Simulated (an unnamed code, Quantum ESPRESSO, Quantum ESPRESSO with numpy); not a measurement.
# GaBAs2 (invented, CuAu-ordered zincblende type): band edges in two programs

How far can the band-edge numbers of GaBAs2 (invented, CuAu-ordered zincblende type) be trusted? Compute them twice, with different programs.

Method: DFT PBE, scalar-relativistic, plane waves, SSSP efficiency pseudopotentials, in the first sound run; inputs show where later runs differ, in Quantum ESPRESSO 7.5 and the unnamed code.

Most raw output is cut from this account.

**1. Set-up**

Symmetry: P-4m2, No. 115, tetragonal system. The conventional cell has a = 3.694 Å, b = 3.694 Å, c = 5.416 Å, α = 90.00°, β = 90.00°, γ = 90.00°. Nearest to B lie 4 As at 2.18 Å. Nearest to Ga lie 4 As at 2.42 Å. Nearest to As lie 2 B at 2.18 Å and 2 Ga at 2.42 Å. Farther neighbours are not listed.

**2. Ground state, Quantum ESPRESSO**

The self-consistent density of the unstrained cell, on which its band runs build.

Input file scf.in:

```
&CONTROL
  calculation = 'scf'
  prefix      = 'x'
  outdir      = './tmp'
  pseudo_dir  = './pseudo'
  tprnfor     = .true.
  tstress     = .true.
/
&SYSTEM
  ibrav       = 0
  nat         = 4
  ntyp        = 3
  ecutwfc     = 60.0
  ecutrho     = 480.0
  occupations = 'fixed'
  nbnd        = 15
/
&ELECTRONS
  conv_thr         = 1.0d-12
  mixing_beta      = 0.7
  electron_maxstep = 100
/
ATOMIC_SPECIES
 B      10.8100  B.upf
 Ga     69.7230  Ga.upf
 As     74.9216  As.upf
CELL_PARAMETERS angstrom
     3.693808353    0.000000000    0.000000000
     0.000000000    3.693808353    0.000000000
     0.000000000    0.000000000    5.415677181
ATOMIC_POSITIONS crystal
 B      0.000000000   0.000000000   0.000000000
 Ga     0.500000000   0.500000000   0.500000000
 As     0.000000000   0.500000000   0.212161112
 As     0.500000000   0.000000000   0.787838888
K_POINTS automatic
 6 6 6 0 0 0
```

Started as:

```
> OMP_NUM_THREADS=1 mpirun -n 4 pw.x -nk 4 -in scf.in > scf.out
```

Numbers from this step:

* free energy: -4363.5401 eV
* energy per atom: -1090.8850 eV
* volume per atom: 18.47 Å³
* pressure: -0.04267 GPa
* gap on the ground-state mesh: 0.4247 eV

At this level the gap is 0.42 eV on the k-mesh of the self-consistent run, which can miss the band edges.

**3. Bands over the whole zone, Quantum ESPRESSO**

A mesh of 16×16×12 points at fixed density shows where the extrema lie and feeds the interpolation.

nscf.in, as its differences from scf.in of step 2:

```diff
@@ -1,3 +1,4 @@
 &CONTROL
-  calculation = 'scf'
+  verbosity = 'high'
+  calculation = 'nscf'
   prefix      = 'x'
@@ -5,6 +6,5 @@
   pseudo_dir  = './pseudo'
-  tprnfor     = .true.
-  tstress     = .true.
 /
 &SYSTEM
+  nbnd = 23
   ibrav       = 0
@@ -15,5 +15,6 @@
   occupations = 'fixed'
-  nbnd        = 15
 /
 &ELECTRONS
+  diago_full_acc = .true.
+  diago_thr_init = 1.0d-9
   conv_thr         = 1.0d-12
@@ -36,2 +37,2 @@
 K_POINTS automatic
- 6 6 6 0 0 0
+ 16 16 12 0 0 0
```

Started as:

```
> OMP_NUM_THREADS=1 mpirun -n 4 pw.x -nk 4 -in nscf.in > nscf.out
```

This step gave:

```yaml
gap_on_the_band_mesh: 0.4246 eV
```

**4. Effective masses, Quantum ESPRESSO**

Central differences along 13 directions give the curvature at each extremum. Two step lengths are used, which the caption names.

bands.in, as its differences from nscf.in of step 3:

```diff
@@ -2,3 +2,3 @@
   verbosity = 'high'
-  calculation = 'nscf'
+  calculation = 'bands'
   prefix      = 'x'
@@ -36,3 +36,12 @@
  As     0.500000000   0.000000000   0.787838888
-K_POINTS automatic
- 16 16 12 0 0 0
+K_POINTS crystal
+ 212
+  -0.500000000 -0.500000000  0.000000000 1
+  -0.476484486 -0.500000000  0.000000000 1
+  -0.500000000 -0.476484486  0.000000000 1
+  -0.500000000 -0.500000000  0.034477272 1
+  -0.483372020 -0.483372020  0.000000000 1
+  -0.483372020 -0.516627980  0.000000000 1
+  -0.483372020 -0.500000000  0.024379113 1
+  -0.483372020 -0.500000000 -0.024379113 1
+      [... 204 more points cut here ...]
```

Started as:

```
> OMP_NUM_THREADS=1 mpirun -n 4 pw.x -nk 4 -in bands.in > bands.out
```

Numbers from this step:

- gap: 0.4246 eV
- least direct gap at the extrema: 0.639 eV

Principal masses from central differences at 0.008 and 0.03 1/Å; none where several bands meet, where no mass tensor could be fitted or where the gap at the point is too small for a parabola; 0.04 and 0.08 1/Å away from Γ, extrapolated to zero step, since the plane-wave count jumps with k. Band extrema:

```
      band  point    k1    k2    k3  valleys in the zone  degeneracy  E - E_VBM (eV)  direct gap there (eV)  m1 (m_e)  m2 (m_e)  m3 (m_e)  DOS mass of one valley (m_e)  conductivity mass (m_e)  non-parabolicity (1/eV)
conduction      M  -0.5  -0.5     0                    1           1          0.4246                  3.576     0.161     0.331     0.331                          0.26                    0.245                        -
conduction      R     0  -0.5  -0.5                    2           1          0.5885                  1.341      0.15     0.219     0.464                         0.248                    0.224                        -
conduction      Γ     0     0     0                    1           1           0.639                  0.639     0.122     0.122      0.15                         0.131                     0.13                        -
   valence      Γ     0     0     0                    1           2               0                  0.639         -         -         -                             -                        -                        -
```

Cartesian directions of the cell. Directional masses, by row:

```
      band  point  branch from the edge  offset from the edge (eV)  m along 100 (m_e)  m along 010 (m_e)  m along 001 (m_e)  m along 110 (m_e)  m along 101 (m_e)  m along 011 (m_e)  m along 111 (m_e)
conduction      M                     1                          0               0.33               0.33              0.161               0.33              0.217              0.217              0.245
conduction      R                     1                          0               0.15              0.458              0.217              0.226              0.178              0.299              0.224
conduction      Γ                     1                          0              0.123              0.123               0.15              0.121              0.135              0.135               0.13
conduction      Γ                     2                     0.0561              0.348              0.348                  -              0.358              0.615              0.615              0.567
   valence      Γ                     1                          0               2.41               2.41              0.302              0.257              0.537              0.537               0.27
   valence      Γ                     2                          0             0.0595             0.0595              0.302              0.075             0.0996             0.0996                0.1
```

The refined gap is 0.425 eV, within a few meV of the value on the ground-state mesh.

**5. Transport from the interpolated bands, Quantum ESPRESSO**

The bands are interpolated by star functions and summed on a fine mesh. With rigid bands and one relaxation time τ, the Seebeck coefficient is free of τ and the conductivities scale with it.

This step: DFT PBE, scalar-relativistic, plane waves, SSSP efficiency pseudopotentials (Quantum ESPRESSO with numpy post-processing).

Numbers from this step:

```yaml
hole_density_of_states_mass_at_300_k: 0.745 m_e, all valleys
electron_density_of_states_mass_at_300_k: 0.274 m_e, all valleys; rough where light
gap_used: 0.4246 eV
```

Mean of the diagonal. Table of Seebeck coefficient by n-type doping:

```
n-type doping (cm^-3)  300 K (μV/K)  600 K (μV/K)  900 K (μV/K)
               1.0e17          -526         -29.3          -2.1
               1.0e18          -330          -346         -53.2
               3.0e18          -241          -377          -156
               1.0e19          -155          -304          -323
               3.0e19          -104          -239          -335
               1.0e20         -95.9          -191          -270
               3.0e20         -82.6          -153          -211
               1.0e21         -57.2          -108          -148
```

Mean of the diagonal. Seebeck coefficient against p-type doping:

```
p-type doping (cm^-3)  300 K (μV/K)  600 K (μV/K)  900 K (μV/K)
               1.0e17           647          95.7           9.3
               1.0e18           449           398          59.5
               3.0e18           355           421           157
               1.0e19           253           337           298
               3.0e19           167           248           290
               1.0e20          89.7           156           206
               3.0e20          45.7          91.2           133
               1.0e21          27.3          55.1            84
```

The hot, lightly doped rows show conduction by both carriers. Its onset is set by the gap, which a semilocal level does not get right.

Settings: bands on 16×16×12 points, 1975 star functions (5 a point), sums on 96×96×63; no shift of the gap.

**6. Deformation potentials, Quantum ESPRESSO**

Levels of different cells share no zero. Differences between bands need none; single edges are taken against the potential at the nuclei and a deep semicore band.

Numbers from this step:

- modulus for uniform scaling (Voigt): 87.8 GPa
- conduction volume potential: -1.032 eV, from the deepest semicore band
- valence volume potential: -2.6 eV, from the deepest semicore band
- longitudinal constants: 179.3, 179.3, 169.1 GPa, along x, y and z of the run's Cartesian frame, ions relaxed
- effective acoustic potentials: 3.24, 4.61 eV, electrons and holes, as the scattering model takes them: the volume part, with a shear part where a uniaxial potential or b and d were obtained; below cubic symmetry the r.m.s. over the strain directions that were run, each counted once
- bulk modulus: 87.6 GPa
- volume deformation potential of the gap: 1.568 eV, dE_gap/dlnV
- pressure coefficient of the gap: -22.5 meV/GPa

Central differences at +-0.01; hydro per unit volume strain; mean over a degenerate set; potential at the nuclei: smooth potential under a Gaussian of 0.2 Å, mean over atoms; neither reference gives absolute potentials. Deformation, by row:

```
strain        band  point  kx (Å⁻¹)  ky (Å⁻¹)  kz (Å⁻¹)  dE/d(strain), from the electrostatic potential at the nuclei (eV)  the same from the deepest semicore band (eV)  lowest branch less the mean (eV)  highest branch less the mean (eV)
 hydro  conduction      M    -0.851    -0.851         0                                                              1.304                                        -1.032                                 -                                  -
 hydro  conduction      R         0    -0.851     -0.58                                                             -2.692                                        -5.028                                 -                                  -
 hydro  conduction      Γ         0         0         0                                                             -1.905                                        -4.241                                 -                                  -
 hydro     valence      Γ         0         0         0                                                             -0.265                                          -2.6                                 0                                  0
    xx  conduction      M    -0.851    -0.851         0                                                              3.364                                         0.724                                 -                                  -
    xx  conduction      R         0    -0.851     -0.58                                                             -9.451                                        -12.09                                 -                                  -
    xx  conduction      R    -0.851         0     -0.58                                                              2.517                                        -0.122                                 -                                  -
    xx  conduction      Γ         0         0         0                                                             -3.095                                        -5.734                                 -                                  -
    xx     valence      Γ         0         0         0                                                             -1.742                                        -4.381                            -4.719                              4.719
    zz  conduction      M    -0.851    -0.851         0                                                             -2.807                                        -4.523                                 -                                  -
    zz  conduction      R         0    -0.851     -0.58                                                             -1.116                                        -2.832                                 -                                  -
    zz  conduction      Γ         0         0         0                                                              0.363                                        -1.353                                 -                                  -
    zz     valence      Γ         0         0         0                                                              2.704                                         0.988                                 0                                  0
```

One per cent more volume, by uniform scaling, moves the gap of 0.42 eV by +16 meV.

**7. Zone-centre phonons and dielectric response, Quantum ESPRESSO**

The response to fields and displacements at Γ gives ε∞, the Born charges and the optical modes.

This step: DFT PBE, scalar-relativistic, plane waves, SSSP efficiency pseudopotentials (Quantum ESPRESSO 7.5).

Input file ph.in:

```
phonons
&INPUTPH
  prefix = 'x'
  outdir = './tmp'
  fildyn = 'g.dyn'
  tr2_ph = 1.0d-16
  epsil  = .true.
/
0.000000000 0.000000000 0.000000000
```

scf.in is that of step 2.

Started as:

```
> OMP_NUM_THREADS=1 mpirun -n 4 ph.x -nk 4 -in ph.in > ph.out
```

ε∞:

```
18.13  0.00  0.00
 0.00 18.13  0.00
 0.00  0.00 14.01
```

Born charge (rows field, columns displacement), before the sum rule (e), principal values of the symmetric part by kind of site:

```
atom  atoms with these values    low  middle   high   mean
  B1                        1   0.28    0.88   0.88   0.68
 Ga2                        1   1.78    1.78   2.00   1.85
 As3                        2  -2.28   -1.18  -1.04  -1.50
```

In full for As3:

```
-1.04  0.00  0.00
 0.00 -2.28  0.00
 0.00  0.00 -1.18
```

Normalised displacements of the dynamical-matrix file; no sum rule. The modes at Γ (shares of kinetic energy by element, %):

```
mode  frequency (cm⁻¹)         symmetry  B %  Ga %  As %
   1               3.4  B_2 X_3 W_2 I+R    5    30    65
   2               5.1    E X_5 W_3 I+R    5    30    65
   3               5.1    E X_5 W_3 I+R    5    30    65
   4             108.1    E X_5 W_3 I+R    6    25    70
   5             108.1    E X_5 W_3 I+R    6    25    70
   6             253.2    A_1 X_1 W_1 R    0     0   100
   7             275.6    E X_5 W_3 I+R    1    45    54
   8             275.6    E X_5 W_3 I+R    1    45    54
   9             285.9  B_2 X_3 W_2 I+R    1    70    29
  10             502.7    E X_5 W_3 I+R   88     1    11
  11             502.7    E X_5 W_3 I+R   88     1    11
  12             596.5  B_2 X_3 W_2 I+R   94     0     6
```

Displacements in mode 5 (108.1 cm⁻¹), the largest set to 1:
```
B1  -0.78  0.85  0.00
Ga2  0.63 -0.69  0.00
As3  0.44  1.00  0.00
As4 -0.92 -0.49  0.00
```

Displacements in mode 6 (253.2 cm⁻¹), the largest set to 1:
```
B1   0.00  0.00  0.00
Ga2  0.00  0.00  0.00
As3  0.00  0.00  1.00
As4  0.00  0.00 -1.00
```

The sum of the Born charges reaches 0.66 e in its largest component instead of zero, so the field response is not converged.

**8. Modes, infrared intensities and the static constant, Quantum ESPRESSO**

The dynamical matrix is diagonalised with the sum rule, and the modes' dipoles give the ionic part of the static constant.

Input file dynmat.in:

```
&INPUT
  fildyn = 'g.dyn'
  asr    = 'simple'
  fileig = 'dynmat.eig'
  lperm  = .true.
/
```

Started as:

```
> dynmat.x -in dynmat.in > dynmat.out
```

Unit eigenvectors of the mass-weighted matrix after the sum rule; no LO-TO term. Modes at Γ, with each element's share of the kinetic energy:

```
mode  frequency (cm⁻¹)         symmetry  B %  Ga %  As %
   1               0.0  B_2 X_3 W_2 I+R    5    30    65
   2               0.0    E X_5 W_3 I+R    5    30    65
   3               0.0    E X_5 W_3 I+R    5    30    65
   4             108.0    E X_5 W_3 I+R    6    25    70
   5             108.0    E X_5 W_3 I+R    6    25    70
   6             253.2    A_1 X_1 W_1 R    0     0   100
   7             275.6    E X_5 W_3 I+R    1    45    54
   8             275.6    E X_5 W_3 I+R    1    45    54
   9             285.9  B_2 X_3 W_2 I+R    1    70    29
  10             502.5    E X_5 W_3 I+R   88     1    11
  11             502.5    E X_5 W_3 I+R   88     1    11
  12             596.3  B_2 X_3 W_2 I+R   94     0     6
```

Each mode apart, no LO-TO term. Infrared lines, with heights relative to the strongest:

```
position (cm⁻¹)  lines merged            label  IR intensity, relative
            108             2    E X_5 W_3 I+R                      21
            253             1    A_1 X_1 W_1 R                     0.0
            276             2    E X_5 W_3 I+R                      17
            286             1  B_2 X_3 W_2 I+R                      27
            503             2    E X_5 W_3 I+R                     100
            596             1  B_2 X_3 W_2 I+R                     4.8
```

ε₀ (ions relaxed, fixed cell):

```
20.75  0.00  0.00
 0.00 20.75  0.00
 0.00  0.00 14.75
```

The highest mode in this list at Γ, 596.3 cm⁻¹, is mostly motion of B (94 % of the kinetic energy). The infrared spectrum is led by the line at 503 cm⁻¹ (E X_5 W_3 I+R), followed by 286 (B_2 X_3 W_2 I+R) and 108 (E X_5 W_3 I+R).

**9. Bands over the whole zone, the unnamed code**

This step: DFT PBE, scalar-relativistic, plane waves, PAW; PAW set soft_1 (unnamed code).

Input file input.yaml:

```yaml
crystal:
  lattice:
    - [3.693808353, 0.0, 0.0]
    - [0.0, 3.693808353, 0.0]
    - [0.0, 0.0, 5.415677181]
  atoms:
    - { symbol: B, position: [0.0, 0.0, 0.0] }
    - { symbol: Ga, position: [0.5, 0.5, 0.5] }
    - { symbol: As, position: [0.0, 0.5, 0.2120683572] }
    - { symbol: As, position: [0.5, 0.0, 0.7879316428] }
kpoints:
  mp_grid: { grid: [8, 8, 6] }
  band_path:
    path:
      - [[0.0, 0.0, 0.0], [0.0, 0.5, 0.0], [0.5, 0.5, 0.0], [0.0, 0.0, 0.0], [0.0, 0.0, 0.5], [0.0, 0.5, 0.5], [0.5, 0.5, 0.5], [0.0, 0.0, 0.5]]
      - [[0.0, 0.5, 0.0], [0.0, 0.5, 0.5]]
      - [[0.5, 0.5, 0.0], [0.5, 0.5, 0.5]]
    npoints: 8
hamiltonian:
  xc: pbe
  pseudopotentials: { kind: paw, paw: { folder: soft_1 } }
scf:
  occupations: { method: gaussian, width: 0.01 }
  n_extra_bands: 10
output:
  eigenvalues: true
  boltztrap: { nscf_kmesh: [16, 16, 12] }
checkpoint:
  read: start.run
  write: ck
  compress: false
  write_wavefunctions: false
  write_every: 100000
```

Started as:

```
> dft run input.yaml --threads 4 --pin off --max-ram 9216MiB --backend cpu --events-out ev --progress --plain --runs-dir out
```

The job ended after 21 s (4 threads; peak memory 0.68 GiB).

This step gave:

- free energy: -13651.2104 eV
- energy per atom: -3412.8026 eV
- volume per atom: 18.47 Å³/atom
- gap on the ground-state mesh: 0.4485 eV
- direct gap on the ground-state mesh: 0.6276 eV

Electronic bands along the path, in eV, zero at the Fermi level of the run; v1 is the highest filled band, c1 the lowest empty one:

```
    point     v4     v3     v2     v1    c1    c2    c3    c4
        Γ  -4.03  -0.81  -0.22  -0.22  0.40  0.49  1.69  2.79
  halfway  -3.61  -3.56  -2.26  -0.54  0.82  2.67  3.32  3.37
        X  -5.12  -4.26  -2.98  -1.13  1.44  3.54  4.20  4.32
  halfway  -4.63  -4.29  -3.98  -2.90  1.54  1.93  2.58  3.46
        M  -4.25  -3.88  -3.88  -3.37  0.22  0.76  0.76  1.42
  halfway  -4.94  -4.24  -2.73  -2.31  1.14  2.49  3.97  4.61
        Γ  -4.03  -0.81  -0.22  -0.22  0.40  0.49  1.69  2.79
  halfway  -3.85  -2.56  -0.94  -0.94  0.48  1.05  2.67  3.26
        Z  -3.62  -3.62  -1.54  -1.54  0.59  1.16  3.21  3.88
  halfway  -3.32  -3.02  -2.44  -1.26  1.20  2.68  3.22  3.33
        R  -2.94  -2.11  -2.09  -0.98  0.35  0.89  3.08  4.02
  halfway  -4.87  -3.83  -2.95  -2.94  2.27  2.53  3.46  3.55
        A  -4.97  -4.79  -4.60  -4.60  4.07  4.07  4.30  4.31
  halfway  -4.54  -4.49  -2.45  -1.72  1.86  2.28  4.33  4.37
        Z  -3.62  -3.62  -1.54  -1.54  0.59  1.16  3.21  3.88
jump to X  -5.12  -4.26  -2.98  -1.13  1.44  3.54  4.20  4.32
  halfway  -3.55  -3.25  -2.96  -1.06  1.12  2.40  3.39  4.07
        R  -2.94  -2.11  -2.09  -0.98  0.35  0.89  3.08  4.02
jump to M  -4.25  -3.88  -3.88  -3.37  0.22  0.76  0.76  1.42
  halfway  -4.53  -4.28  -4.28  -4.24  1.76  1.91  1.91  2.35
        A  -4.97  -4.79  -4.60  -4.60  4.07  4.07  4.30  4.31
```

The path shows an indirect gap of 0.45 eV (valence top at Γ, conduction bottom at M). The least direct gap is 0.63 eV.

(Continued in part 2 of 2.)

[Launcher and loader lines and one remark on files are left out of these logs.]

[Logs are printed without paths, hosts, clocks, repeated set-up lines and the standing remarks that a program may print on its own settings, such as how far it seeks lower states.]

[Hosts, paths, dates, database ids (printed as entryN), source tags and the programs' standing remarks are cut or masked in the printed files.]
